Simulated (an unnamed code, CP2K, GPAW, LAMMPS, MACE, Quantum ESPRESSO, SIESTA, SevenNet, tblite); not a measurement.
# Running glassy 97GeO2-3Na2O (mol %) (93 atoms) with GPAW, part 2 of 2

Wanted: GPAW inputs and outputs for glassy 97GeO2-3Na2O (mol %) (93 atoms), checked against a plane-wave reference.

Program: GPAW 26.7.0; the method stands at each step. Banners, paths, timers and routine set-up lines are dropped from the logs unmarked, and long logs keep their key lines alone; longer cuts are marked.

So far. Step 3 (PBE, LCAO dzp, h 0.16 Å): Against the first run (38 %), the force difference from the reference is 38 %: the change moves forces by 20 meV/Å r.m.s., so most of the difference comes from elsewhere. Step 4 (PBE, LCAO sz(dzp), h 0.18 Å): Against the first run (38 %), the force difference from the reference is 42 %, with 378 basis functions against 1217: the smaller basis costs accuracy.

## (5) RPBE, LCAO dzp, h 0.18 Å

Method: Kohn-Sham DFT, RPBE, PAW, atomic orbitals (dzp).

run.py

```python
import numpy as np
from ase.io import read
from gpaw import GPAW, FermiDirac

atoms = read("structure.xyz")
atoms.calc = GPAW(
    mode="lcao",
    basis="dzp",
    h=0.18,
    xc="RPBE",
    kpts={"size": (1, 1, 1), "gamma": True},
    occupations=FermiDirac(0.05),
    maxiter=200,
    symmetry={"point_group": False},
    txt="gpaw.txt",
)
energy = atoms.get_potential_energy(force_consistent=True)
forces = atoms.get_forces()
print(f"energy {energy:.6f} eV")
print("forces (eV/A)")
for i, (a, f) in enumerate(zip(atoms, forces)):
    print(f"{i:4d} {a.symbol:2s} {f[0]:10.5f} {f[1]:10.5f} {f[2]:10.5f}")
print(f"Fermi level {atoms.calc.get_fermi_level():.4f} eV")
for k in range(len(atoms.calc.get_ibz_k_points())):
    for s in range(atoms.calc.get_number_of_spins()):
        e = atoms.calc.get_eigenvalues(kpt=k, spin=s)
        n = np.searchsorted(e, atoms.calc.get_fermi_level())
        print(f"k {k} spin {s} levels about the Fermi level:", np.round(e[max(n - 6, 0):n], 4).tolist(), "|", np.round(e[n:n + 6], 4).tolist())
```

structure.xyz

```xyz
93
Lattice="11.29216 0.00000 0.00000 0.00000 11.29216 0.00000 0.00000 0.00000 11.29216" Properties=species:S:1:pos:R:3 pbc="T T T"
[... 93 atom lines left out: the same atoms as in the first run ...]
```

Launch:

```console
$ OMP_NUM_THREADS=1 python run.py > output.txt
```

What it wrote:

```text
energy -488.898130 eV
forces (eV/A)
   0 Ge   -1.76691   -0.11606    2.75580
   1 Ge    3.02527    2.87198    0.82316
   2 Ge   -0.24122    4.56115   -2.39382
   3 Ge   -2.09504   -2.18325    2.85756
   4 Ge   -2.92845    2.59018   -1.16342
   5 Ge   -3.33057   -1.85515    1.22061
   6 Ge   -1.83070   -3.21459    0.20477
   7 Ge    0.59388    0.36674   -0.64525
   8 Ge   -0.35897    0.11262    2.28666
   9 Ge   -1.07200    0.74907    0.26676
  10 Ge   -0.15115   -1.71497    0.46046
  11 Ge    0.58328    1.55904   -2.16937
  12 Ge    0.90021    1.20484    2.41241
  13 Ge   -1.18476    0.16317   -0.74685
  14 Ge    0.43739   -2.28519    1.37300
  15 Ge   -0.54034    1.10614   -0.18941
  16 Ge   -2.57629    0.79427   -1.43390
  17 Ge    0.10179   -1.09357   -0.87076
  18 Ge   -0.12151   -1.58702    0.20133
  19 Ge    0.17658    1.71341   -1.29220
  20 Ge   -0.85283   -0.75994    0.33316
  21 Ge    1.26282   -2.07457    0.39523
  22 Ge    0.13877    0.68061   -1.57896
  23 Ge    0.61518   -0.64692    0.42109
[...]
85 O     1.14074    3.65084   -1.96781
  86 O    -0.33224   -1.53035   -0.47160
  87 O    -1.23217   -1.55203   -1.72285
  88 O     1.11216   -1.33014   -1.83259
  89 O     1.44667   -0.26037    4.03725
  90 O     0.74847   -1.51509   -2.37835
  91 O    -0.92785   -0.50333    0.63456
  92 O    -1.01776    2.23534   -2.05270
Fermi level 3.0151 eV
k 0 spin 0 levels about the Fermi level: [1.7358, 1.812, 1.8873, 2.0382, 2.2759, 2.5876] | [3.4424, 4.6493, 4.8882, 5.1923, 5.365, 5.5173]
```

gpaw.txt:

```text
Input parameters:
  mode=LCAO(),
  basis={'default': 'dzp'},
  h=0.18,
  kpts=MonkhorstPack(size=(1, 1, 1), gamma=True),
  maxiter=200,
  occupations=Occupations(name='fermi-dirac', width=0.05, fixmagmom=False),
  symmetry=Symmetry(point_group=False),
  xc=XC(name='RPBE')
Unit cell  # Å
| periodic |         x |         y |         z |   lengths |    angles |
[... lines left out ...]
  Fermi-Dirac:
[... lines left out ...]
convergence criteria:
- Maximum [total energy] change in last 3 cyles: 0.0005 eV / valence electron
[... lines left out ...]
Converged in 11 steps
[... lines left out ...]
  Free energy:    -488.898130
  Extrapolated:   -488.897945
dipole moment: (-43.592063, 109.649624, 53.478411)  # |e|*Ang
Fermi level: 3.015
Eigenvalues  # (at kpt = [0.000, 0.000, 0.000])
| band index |      eig [eV] | occ [0-2] |
|------------|---------------|-----------|
|          0 |       -21.243 |     2.000 |
|        ... |               |           |
|        242 |         1.555 |     2.000 |
|        243 |         1.641 |     2.000 |
[...]
|        257 |         5.712 |     0.000 |
|        ... |               |           |
|        303 |        10.395 |     0.000 |
Gap: 0.855 eV
Transition (v -> c):
  (s=0, k=0, n=249, [0.00, 0.00, 0.00]) -> (s=0, k=0, n=250, [0.00, 0.00, 0.00])
No difference between direct/indirect transitions
```

Numbers from this run, and their distance from the reference:

* r.m.s. force component: 1.646 eV/Å
* r.m.s. difference of force components: 520.5 meV/Å
* longest difference of force vectors: 1759 meV/Å
* force difference over r.m.s. force: 42.49 %
* slope of forces against the reference's: 1.313
* correlation of force components: 0.9768
* gap (highest filled to lowest empty level): 0.8548 eV
* gap difference: -0.1052 eV

Against the first run (38 %), the force difference from the reference is 42 %; the model has changed, so this is no error of the program alone.

## (6) All runs compared

Differences are against the plane-wave reference, forces as r.m.s. over components; share is that over the reference's r.m.s. force, slope the least-squares factor from reference forces to these. Total energies of different programs have different zeros and aren't compared.

| run | Δ force, r.m.s. (meV/Å) | share (%) | slope | Δ gap (eV) |
| --- | --- | --- | --- | --- |
| reference | - | - | - | - |
| GPAW PBE, LCAO dzp, h 0.18 Å | 462 | 37.7 | 1.279 | -0.156 |
| GPAW PBE, LCAO dzp, h 0.16 Å | 459 | 37.5 | 1.278 | -0.155 |
| GPAW PBE, LCAO sz(dzp), h 0.18 Å (coarse) | 519 | 42.4 | 1.214 | -0.504 |
| GPAW RPBE, LCAO dzp, h 0.18 Å | 520 | 42.5 | 1.313 | -0.105 |

Rows marked coarse were listed beforehand as settings not expected to be converged; some can still land near the reference.

Within one program, basis, potentials and functional, energies share a zero. Each run against its twin at the usual cutoff or grid and solver:

| run | twin | Δ energy (meV/atom) | Δ force, r.m.s. (meV/Å) |
| --- | --- | --- | --- |
| GPAW PBE, LCAO dzp, h 0.16 Å | LCAO dzp, h 0.18 Å | -37.8 | 20.3 |

## (7) Summary of results

```yaml
nearest_in_forces: a tie at 38 % of 2 runs: GPAW PBE, LCAO dzp, h 0.18 Å; GPAW PBE, LCAO dzp, h 0.16 Å
```

In words: The PBE runs in local orbitals, coarse settings apart, differ by 38 % in each run; basis, grid and potentials can all enter. Rows with another functional or a dispersion term differ by 42 % (GPAW RPBE, LCAO dzp, h 0.18 Å), which mixes the change of model with differences of basis and potentials. Runs with settings chosen to be coarse differ by 42 % (GPAW PBE, LCAO sz(dzp), h 0.18 Å), their programs' other errors included. GPAW PBE, LCAO dzp, h 0.18 Å stiffens the forces by a factor of 1.28 while following their directions (correlation 0.981); the slopes of the 4 GPAW runs lie between 1.21 and 1.31. At the same functional, gaps differ from the reference's 0.96 eV by between -0.50 and -0.15 eV. The potentials hold different valence shells: 804 electrons in the reference, 500 in GPAW; this bears on differences. GPAW's setups keep the filled d shell of Ge in the core. The quench rate of 60 K/ps is many orders above laboratory rates, so the cell is likely richer in defects and strain than a real sample. The network of bonds at the start is that of the classical potential that made the cell, and needn't be the one that DFT or experiment would give. The electronic-structure runs sample only Γ, in a cell whose shortest periodic width is 11 Å.

[Also dropped from logs without a mark: logging warnings of Python, and SIESTA's first energy breakdown and zero terms.]

[Logs are printed without paths, hosts, clocks, repeated set-up lines and the standing remarks that a program may print on its own settings, such as how far it seeks lower states.]

[Hosts, paths, dates, database ids (printed as entryN), source tags and the programs' standing remarks are cut or masked in the printed files.]

[This study's Quantum ESPRESSO runs used version 7.5.]
